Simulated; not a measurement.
# The stack of 2H-WSSe under 1T-HfO2, shifted by two thirds of the diagonal under a gate, part 3 of 3

How does the stack of 2H-WSSe under 1T-HfO2, shifted by two thirds of the diagonal take up charge from its gate?

Plane-wave DFT, PBEsol-D3(BJ), built-in PAW.

So far. Step 7 (Gated layer, added electrons 7×10¹³ per cm², start …): Against the uncharged case this takes +5.95 V.

## Step 8: Gated layer, added electrons 11×10¹³ per cm², start atoms

input.yaml

```yaml
crystal:
  lattice:
    - [3.1954975007, 0.0, 0.0]
    - [-1.5977487504, 2.7673820133, 0.0]
    - [0.0, 0.0, 47.4687361948]
  atoms:
    - { symbol: Se, position: [0.3333333333, 0.6666666667, 0.411850021] }
    - { symbol: W, position: [0.0, 0.0, 0.4478119265] }
    - { symbol: S, position: [0.3333333333, 0.6666666667, 0.4800928078] }
    - { symbol: O, position: [0.3333333333, 0.6666666667, 0.5471303398] }
    - { symbol: Hf, position: [0.6666666667, 0.3333333333, 0.5675903947] }
    - { symbol: O, position: [0.0, 0.0, 0.588149979] }
  periodic: [true, true, false]
  symmetry: { detect: true }
total_charge: -0.097275
kpoints:
  mp_grid: { grid: [54, 54, 1] }
hamiltonian:
  xc: pbesol
  dispersion: d3bj
scf:
  occupations: { method: fermi_dirac, width: 0.02585 }
  convergence: { dr2_threshold: 1.0e-10 }
output:
  forces: true
  eigenvalues: true
  write_potential: true
  write_density: true
  volumetric_format: npy
external_charges:
  - { charge: 0, barrier: 10, axis: 3, height: 30.419, sigma: 0.25 }
  - { charge: 0.097275, axis: 3, height: 31.919, sigma: 0.33 }
```

On the command line:

```
dft run input.yaml --threads 4 --pin off --max-ram 12288MiB --backend cpu --events-out ev --progress --plain --runs-dir out
```

Numbers of over 12 decimals in the logs are rounded to 6 here.

The log of the run:

```text
[...]
Crystal: 6 atoms, lattice volume = 419.774 Å³
Basis set: ecut = 420 eV, 8307 PW (Γ), exchange–correlation on 48×48×640 points (8 copies of the dense FFT grid, shifted against one another)
Bands: 45, of which v1, the nominal top of the filled ones, is band 37 counted from 1 (36 counted from 0)
Symmetry: 6 space group operations
[...]
k-points: 271 of 2916 (time reversal used)
[...]
--- Band table (eV; the first three rows and the last of 271) ---
  k-point 0: bands = [... 33 lower, -3.9046, -2.8327, -2.8327, -1.7670, 0.5791, 0.5791, 0.8669, 1.4310, ... 4 higher]
  k-point 1: bands = [... 33 lower, -3.9098, -2.8414, -2.8335, -1.7679, 0.5786, 0.5882, 0.8767, 1.4221, ... 4 higher]
  k-point 2: bands = [... 33 lower, -3.9276, -2.8671, -2.8361, -1.7710, 0.5761, 0.6154, 0.9063, 1.3972, ... 4 higher]
  k-point 270: bands = [... 33 lower, -5.3452, -4.9904, -3.9708, -1.6304, 0.2441, 0.4522, 1.4448, 1.8521, ... 4 higher]
[key lines of the parts left out:]
SCF converged after 17 iterations
Free energy (F): -33293.632602 eV
Fermi energy:    0.162718 eV
```

Run time: 5.8 min. Hardware: 4 threads of Intel Xeon Platinum 8259CL at 2.50GHz (Skylake/Cascade Lake), shared host; peak memory 3.4 GiB; 23 min of CPU time.

Against the uncharged case this takes +8.38 V.

## Step 9: Gated layer, added electrons -2×10¹³ per cm²

input.yaml, the sections that differ from step 8:

```yaml
total_charge: 0.017686
kpoints:
  mp_grid: { grid: [54, 54, 1] }
  band_path:
    path: [[0, 0, 0], [0.5, 0, 0], [0.33333333, 0.33333333, 0], [0, 0, 0]]
    npoints: 16
output:
  forces: true
  eigenvalues: true
  dos: { projected: true, e_range: [-3, 3], de: 0.01 }
  write_potential: true
  write_density: true
  volumetric_format: npy
  elf: true
external_charges:
  - { charge: 0, barrier: 10, axis: 3, height: 30.419, sigma: 0.25 }
  - { charge: -0.017686, axis: 3, height: 31.919, sigma: 0.33 }
# crystal, hamiltonian, scf: as in step 8
```

The log of the run:

```text
[...]
Crystal: 6 atoms, lattice volume = 419.774 Å³
Basis set: ecut = 420 eV, 8307 PW (Γ), exchange–correlation on 48×48×640 points (8 copies of the dense FFT grid, shifted against one another)
Bands: 45, of which v1, the nominal top of the filled ones, is band 37 counted from 1 (36 counted from 0)
Symmetry: 6 space group operations
[...]
k-points: 271 of 2916 (time reversal used)
[...]
--- Band table (eV; the first three rows and the last of 271) ---
  k-point 0: bands = [... 33 lower, -8.2173, -7.4919, -7.4919, -6.3397, -3.2049, -3.2049, -2.9368, -2.9368, ... 4 higher]
  k-point 1: bands = [... 33 lower, -8.2230, -7.5008, -7.4924, -6.3409, -3.2149, -3.1957, -2.9662, -2.9421, ... 4 higher]
  k-point 2: bands = [... 33 lower, -8.2400, -7.5267, -7.4939, -6.3448, -3.2433, -3.1702, -3.0476, -2.9563, ... 4 higher]
  k-point 270: bands = [... 33 lower, -9.1412, -8.6829, -8.5259, -6.2902, -4.4186, -3.2673, -2.7727, -2.3333, ... 4 higher]
[key lines of the parts left out:]
SCF converged after 18 iterations
Free energy (F): -33293.520565 eV
Fermi energy:    -6.305061 eV
```

Run time: 6.4 min. Hardware: 4 threads; peak memory 3.4 GiB; 25 min of CPU time.

The density of states has structure finer than the step of the table below, so its rows give means over 0.1 eV, whole bins alone (the curve runs from -3 to 2 eV). Peaks (eV: height): -2.91: 8.81, -2.67: 7.16, -2.26: 8.82, -2.01: 12.9, -1.92: 10.4, -1.75: 9.52, -0.67: 7.11.

Table of density of states by energy, zero at the Fermi level; means over each step:

| energy (eV) | density of states (states/eV a cell) |
| --- | --- |
| -2.9 | 6.84 |
| -2.8 | 4.16 |
| -2.7 | 5.22 |
| -2.6 | 4.35 |
| -2.5 | 3.52 |
| -2.4 | 2.51 |
| -2.3 | 4.16 |
| -2.2 | 5.45 |
| -2.1 | 5.24 |
| -2.0 | 8.68 |
| -1.9 | 8.17 |
| -1.8 | 5.36 |
| -1.7 | 4.52 |
| -1.6 | 3.21 |
| -1.5 | 3.01 |
| -1.4 | 2.63 |
| -1.3 | 2.35 |
| -1.2 | 3.30 |
| -1.1 | 0.622 |
| -1.0 | 0.919 |
| -0.9 | 1.31 |
| -0.8 | 1.84 |
| -0.7 | 3.96 |
| -0.6 | 3.18 |
| -0.5 | 2.41 |
| -0.4 | 1.97 |
| -0.3 | 1.52 |
| -0.2 | 1.27 |
| -0.1 | 1.35 |
| 0.0 | 0.381 |
| 0.1 | 0 |
| 0.2 | 0 |
| 0.3 | 0 |
| 0.4 | 0 |
| 0.5 | 0 |
| 0.6 | 0 |
| 0.7 | 0 |
| 0.8 | 0 |
| 0.9 | 0 |
| 1.0 | 0 |
| 1.1 | 0 |
| 1.2 | 0 |
| 1.3 | 0 |
| 1.4 | 0 |
| 1.5 | 0 |
| 1.6 | 0 |
| 1.7 | 0 |
| 1.8 | 0.0318 |
| 1.9 | 1.59 |

Against the uncharged case this takes -2.78 V.

## Step 10: Gated layer, added electrons -6×10¹³ per cm²

input.yaml, as its differences from that of step 9:

```diff
@@ -14,3 +14,3 @@
   symmetry: { detect: true }
-total_charge: 0.017686
+total_charge: 0.053059
 kpoints:
@@ -36,2 +36,2 @@
   - { charge: 0, barrier: 10, axis: 3, height: 30.419, sigma: 0.25 }
-  - { charge: -0.017686, axis: 3, height: 31.919, sigma: 0.33 }
+  - { charge: -0.053059, axis: 3, height: 31.919, sigma: 0.33 }
```

The log of the run:

```text
[...]
Crystal: 6 atoms, lattice volume = 419.774 Å³
Basis set: ecut = 420 eV, 8307 PW (Γ), exchange–correlation on 48×48×640 points (8 copies of the dense FFT grid, shifted against one another)
Bands: 45, of which v1, the nominal top of the filled ones, is band 37 counted from 1 (36 counted from 0)
Symmetry: 6 space group operations
[...]
k-points: 271 of 2916 (time reversal used)
[...]
--- Band table (eV; the first three rows and the last of 271) ---
  k-point 0: bands = [... 33 lower, -9.2976, -8.9702, -8.9702, -8.0588, -4.9950, -4.9950, -4.7367, -4.7367, ... 4 higher]
  k-point 1: bands = [... 33 lower, -9.2953, -8.9867, -8.9760, -8.0600, -5.0046, -4.9855, -4.7651, -4.7424, ... 4 higher]
  k-point 2: bands = [... 33 lower, -9.2887, -9.0345, -8.9929, -8.0642, -5.0324, -4.9589, -4.8437, -4.7578, ... 4 higher]
  k-point 270: bands = [... 33 lower, -9.9505, -9.7858, -9.4275, -8.0890, -6.2287, -5.0028, -4.1173, -3.5822, ... 4 higher]
[key lines of the parts left out:]
SCF converged after 18 iterations
Free energy (F): -33293.195717 eV
Fermi energy:    -8.092934 eV
```

The job ended after 5.6 min (4 threads; peak memory 3.4 GiB; 22 min of CPU time).

The density of states has structure finer than the step of the table below, so its rows give means over 0.1 eV, whole bins alone (the curve runs from -3 to 1.99 eV). Peaks (eV: height): -2.67: 4.13, -2.28: 8.81, -1.96: 14.1, -1.77: 14.6, -1.30: 5.60, -0.80: 8.13, -0.62: 7.44.

The density of states by energy, zero at the Fermi level; means over each step:

energy (eV), density of states (states/eV a cell) and a bar:
```
     -2.9        3.1 ##########
     -2.8        2.9 #########
     -2.7        3.2 ##########
     -2.6        3.0 #########
     -2.5        3.0 #########
     -2.4        4.1 #############
     -2.3        6.8 #####################
     -2.2        7.4 #######################
     -2.1        2.2 #######
     -2.0        6.1 ###################
     -1.9        9.6 ##############################
     -1.8        8.1 #########################
     -1.7        8.0 #########################
     -1.6        6.2 ###################
     -1.5        4.1 #############
     -1.4        3.6 ###########
     -1.3        4.5 ##############
     -1.2        4.3 ##############
     -1.1        4.4 ##############
     -1.0        5.8 ##################
     -0.9        6.2 ###################
     -0.8        4.9 ###############
     -0.7        2.6 ########
     -0.6        5.1 ################
     -0.5        3.2 ##########
     -0.4        2.2 #######
     -0.3        1.6 #####
     -0.2        1.2 ####
     -0.1        1.1 ####
      0.0        1.0 ###
      0.1        0.0 
      0.2        0.0 
      0.3        0.0 
      0.4        0.0 
      0.5        0.0 
      0.6        0.0 
      0.7        0.0 
      0.8        0.0 
      0.9        0.0 
      1.0        0.0 
      1.1        0.0 
      1.2        0.0 
      1.3        0.0 
      1.4        0.0 
      1.5        0.0 
      1.6        0.0 
      1.7        0.0 
      1.8        0.1 
      1.9        1.6 #####
```

Against the uncharged case this takes -6.38 V.

## Step 11: The series together

This step: plane-wave DFT, PBEsol-D3(BJ), built-in PAW; charging by gates.

The potential behind each gate is read from every run and counted from the uncharged case.

Voltage on the gate against the layer's Fermi level, from the uncharged case. Gate voltage against added electrons:

| added electrons (10¹³ per cm²) | gate voltage (V) |
| --- | --- |
| -6.00 | -6.38 |
| -2.00 | -2.78 |
| 0.00 | 0 |
| 1.00 | 1.82 |
| 2.00 | 2.75 |
| 4.00 | 4.09 |
| 7.00 | 5.95 |
| 11.00 | 8.38 |

Charge step over voltage step between neighbouring densities. Table of total capacitance by added electrons:

| added electrons (10¹³ per cm²) | total capacitance (µF/cm²) |
| --- | --- |
| -4.00 | 1.78 |
| -1.00 | 1.15 |
| 0.50 | 0.879 |
| 1.50 | 1.72 |
| 3.00 | 2.40 |
| 5.50 | 2.59 |
| 9.00 | 2.64 |

Work function of the face away from the gate. The work function of the far face by added electrons:

| added electrons (1e13 /cm²) | work function of the far face (eV) |
| --- | --- |
| -6.00 | 5.09 |
| -2.00 | 5.11 |
| 0.00 | 4.21 |
| 1.00 | 3.33 |
| 2.00 | 3.33 |
| 4.00 | 3.33 |
| 7.00 | 3.33 |
| 11.00 | 3.33 |

By hand: 10¹³ electrons per cm² are 0.001 e/Å², which by Gauss's law end a field of 0.181 V/Å. At 11×10¹³ electrons per cm² the field towards a gate is 1.990 V/Å, which over the 4 Å from the outer atoms would drop 7.96 V; the run needs 8.38 V.

## Step 12: The same run with other settings

This step: plane-wave DFT, PBEsol-D3(BJ), built-in PAW.

A run with a changed input: it repeats the earlier run at 1 × 10¹³ added electrons per cm² with scf.algorithm to direct_min, kpoints.mp_grid.shift to [0.5, 0.5, 0.0], scf.occupations.method from fermi_dirac to gaussian and scf.occupations.width from 0.02585 to 0.2.

input.yaml, the sections that differ from step 10:

```yaml
total_charge: -0.008843
kpoints:
  mp_grid: { grid: [54, 54, 1], shift: [0.5, 0.5, 0.0] }
scf:
  occupations: { method: gaussian, width: 0.2 }
  convergence: { dr2_threshold: 1.0e-10 }
  algorithm: direct_min
output:
  forces: true
  eigenvalues: true
  write_potential: true
  write_density: true
  volumetric_format: npy
external_charges:
  - { charge: 0, barrier: 10, axis: 3, height: 30.419, sigma: 0.25 }
  - { charge: 0.008843, axis: 3, height: 31.919, sigma: 0.33 }
# crystal, hamiltonian: as in step 10
```

The log of the run:

```text
Warning: crystal.symmetry: narrowed to the stabiliser of the k-point mesh — unitary ops 6 → 2; excluded 4 operations that carry a point of the 54×54×1 mesh (shift [0.5, 0.5, 0]) off the mesh (the run samples exactly the mesh kpoints.mp_grid names, as under crystal.symmetry.detect: false, and its converged state has the mesh's symmetry, not the crystal's; ε∞, the Born charges and the force constants of a linear response (`dielectric:` by the response, `phonons.method: dfpt`) are averaged over those of the crystal's operations that the state keeps within a tolerance, where `mesh_tensors`, `unaveraged_element` or `gamma_mean_max_change_ev_ang2` stands beside them; [rest of the remark cut]
Engine: dft, x86_64-unknown-linux-gnu
Pseudopotentials: kind: paw
Pseudopotential: Se, paw, valence charge 16, recommended cutoff 420 eV (normal), Se.paw
Pseudopotential: W, paw, valence charge 14, recommended cutoff 420 eV (normal), W.paw
Pseudopotential: S, paw, valence charge 6, recommended cutoff 420 eV (normal), S.paw
Pseudopotential: O, paw, valence charge 6, recommended cutoff 420 eV (normal), O.paw
Pseudopotential: Hf, paw, valence charge 26, recommended cutoff 420 eV (normal), Hf.paw
Functional definition: PBEsol
  exchange = pbesol_x
  correlation = pbesol_c
Error: memory limit exceeded: the `scf loop` phase needs 21.44 GiB against the run's memory maximum of 12.00 GiB; largest carriers: free-energy minimisation 16.19 GiB, wavefunctions 4.16 GiB, unmodelled-tail allowance 0.36 GiB, plane-wave basis 0.36 GiB, ion tables 0.13 GiB; this run sums exchange and correlation above basis.xc_grid: 1 (its plan line states the level, which a resume's fixed deck keeps): xc box scratc [...]
with nothing else changed it takes a maximum of at least 21.44 GiB, with nothing to spare, and 23.58 GiB leaves up to a tenth: --max-ram 23.58GiB where that set the maximum, else more of the term that did, and with no share typed, where 23.58 GiB is over 0.88 of the host's memory or its container's limit, a share of 0.88 or more that holds the maximum too (--max-ram-frac F), where one does; The budget is ten eleventh [...]
```

Elapsed: 2.7 s, on 4 threads; peak memory 0.63 GiB.

The program refused the input before any cycle.

The program's message: “Error: memory limit exceeded: the `scf loop` phase needs 21.44 GiB against the run's memory maximum of 12.00 GiB; largest carriers: free-energy minimisation 16.19 GiB, wavefunctions 4.16 GiB, unmodell …”

## Step 13: A changed input

Another changed input: it repeats the earlier run at 1 × 10¹³ added electrons per cm² with scf.eigensolver.kind to davidson and basis.precision to f64.

input.yaml, as its differences from that of step 12:

```diff
@@ -16,3 +16,3 @@
 kpoints:
-  mp_grid: { grid: [54, 54, 1], shift: [0.5, 0.5, 0.0] }
+  mp_grid: { grid: [54, 54, 1] }
 hamiltonian:
@@ -21,5 +21,5 @@
 scf:
-  occupations: { method: gaussian, width: 0.2 }
+  occupations: { method: fermi_dirac, width: 0.02585 }
   convergence: { dr2_threshold: 1.0e-10 }
-  algorithm: direct_min
+  eigensolver: { kind: davidson }
 output:
@@ -33 +33,3 @@
   - { charge: 0.008843, axis: 3, height: 31.919, sigma: 0.33 }
+basis:
+  precision: f64
```

The log of the run:

```text
[...]
Crystal: 6 atoms, lattice volume = 419.774 Å³
Basis set: ecut = 420 eV, 8307 PW (Γ), exchange–correlation on 48×48×640 points (8 copies of the dense FFT grid, shifted against one another)
Bands: 45, of which v1, the nominal top of the filled ones, is band 37 counted from 1 (36 counted from 0)
Symmetry: 6 space group operations
[...]
k-points: 271 of 2916 (time reversal used)
[...]
SCF iter  19: F=-33293.665723 eV  HF=-33293.665723 eV  |F-HF|=2.84e-10  |Δ(HF+E_count)|=  2.40e-10  Δρ=6.10e-8  dr2=8.24e-12  ethr=1.66e-12 (applied; sched 1.00e-12)  ⟨swp⟩=9.0  Hψ=60174  notcnv=0
SCF 1 converged in 19 iterations: F = -33293.665723 eV  dr2 = 8.24e-12
  Residual-converged pass: the last iteration was solved by the pass's rule, and is the pass (adopted: true)  max |occ|·‖R‖ = 1.0e-8 eV (tolerance 1.0e-8 eV)  dr2=8.24e-12  dr2_onsite=1.36e-12
[...]
SCF converged after 19 iterations
Free energy (F): -33293.665723 eV
[...]
Internal energy: -33293.664912 eV  (E = F + TS)
E sigma→0 (E₀):  -33293.665317 eV
Entropy (-TS):   -0.000811 eV (-0.135 meV/atom)
Fermi energy:    -3.114648 eV
[...]
--- Forces (eV/Å), atoms and charges each counted from 1 ---
  atom   1  Se     0.00000000     0.00000000    -0.01489830
  atom   2  W      0.00000000    -0.00000000     0.01619939
  atom   3  S      0.00000000     0.00000000    -0.00463601
  atom   4  O      0.00000000    -0.00000000     0.08274242
  atom   5  Hf    -0.00000000     0.00000000    -0.17137296
  atom   6  O      0.00000000     0.00000000     0.06633989
  external charge   1     0.00000000     0.00000000     0.02642137
  external charge   2     0.00000000     0.00000000    -0.00079948
  max |Σ_I F_I| component, the external charges' with the atoms': 3.68e-6 eV/Å
--- Band table (eV; the first three rows and the last of 271) ---
  k-point 0: bands = [... 33 lower, -7.1384, -6.0984, -6.0984, -5.0093, -2.3016, -2.3016, -1.8283, -1.8283, ... 4 higher]
  k-point 1: bands = [... 33 lower, -7.1438, -6.1072, -6.0992, -5.0103, -2.3015, -2.2924, -1.8411, -1.8195, ... 4 higher]
  k-point 2: bands = [... 33 lower, -7.1620, -6.1330, -6.1015, -5.0138, -2.3020, -2.2651, -1.8743, -1.7953, ... 4 higher]
  k-point 270: bands = [... 33 lower, -8.2497, -8.1823, -7.2174, -4.8958, -3.0219, -2.3780, -1.7880, -1.0544, ... 4 higher]
```

It took 6.7 min on 4 threads; peak memory 2.6 GiB.

This step gave:

```yaml
energy_at_zero_smearing: -33293.6653 eV
potential_beyond_the_upper_barrier_and_gate_less_the_barrier_from_the_fermi_level: 2.895 eV
```

Force by atom:

| atom | x (eV/Å) | y (eV/Å) | z (eV/Å) | size |
| --- | --- | --- | --- | --- |
| Se1 | 0.000 | 0.000 | -0.015 | 0.015 |
| W2 | 0.000 | 0.000 | 0.016 | 0.016 |
| S3 | 0.000 | 0.000 | -0.005 | 0.005 |
| O4 | 0.000 | 0.000 | 0.083 | 0.083 |
| Hf5 | 0.000 | 0.000 | -0.171 | 0.171 |
| O6 | 0.000 | 0.000 | 0.066 | 0.066 |

| quantity | this run | earlier run | difference |
| --- | --- | --- | --- |
| potential beyond the upper barrier and gate, less the barrier, from the Fermi level (eV) | 2.895 | 2.895 | 0 |

Nothing in the table moves by 0.01 in its unit.

## Step 14: Summary of results

```
gap with uncharged gates                        : 1.82 eV
gate voltage at 6×10¹³ holes per cm²            : -6.38 V
gate voltage at 11×10¹³ electrons per cm²       : +8.38 V
total capacitance near 9×10¹³ electrons per cm² : 2.64 µF/cm²
```

**Reading.** Putting 11×10¹³ electrons per cm² on the layer takes +8.38 V on the gate; how far the Fermi level moves against the bands is taken for single layers without spin and with an even electron count alone. Between the first holes and the first electrons the voltage runs over 4.60 V: the drop across the plates for that charge, plus the way of the Fermi level through the region of the 1.82 eV gap. The zero of the voltage lies where the smearing puts the uncharged Fermi level. Plates 4 Å apart would give 2.21 µF/cm² in vacuum; the computed total runs from 0.88 to 2.64 µF/cm². A value over that of the plates means that the screening charge has its centre outside the outer atoms; a low density of states works the other way. Few carriers sample few k-points, so the slopes at the lowest densities depend on the mesh and on the temperature. The gates are charged sheets behind model barriers, not atoms. Spin-orbit coupling is left out, which matters for the bands of elements this heavy. With this functional, D3(BJ) tends to leave the relaxed cell short of measured lattice constants, by some per cent.

[Logs are printed without paths, hosts, clocks, repeated set-up lines and the standing remarks that a program may print on its own settings, such as how far it seeks lower states.]

[Hosts, paths, dates, database ids (printed as entryN), source tags and the programs' standing remarks are cut or masked in the printed files.]

[Maps of the electrostatic potential energy from the program leave out the sawtooth potential of an applied field or a dipole correction, so their vacuum need not be flat; planar profiles and work functions include it.]

[The density of states shown here was stored with 400 of the rows of the run's finer table, so its peaks can read low, often by over a quarter, or be missed, and its means over a window can be off by a tenth or more.]
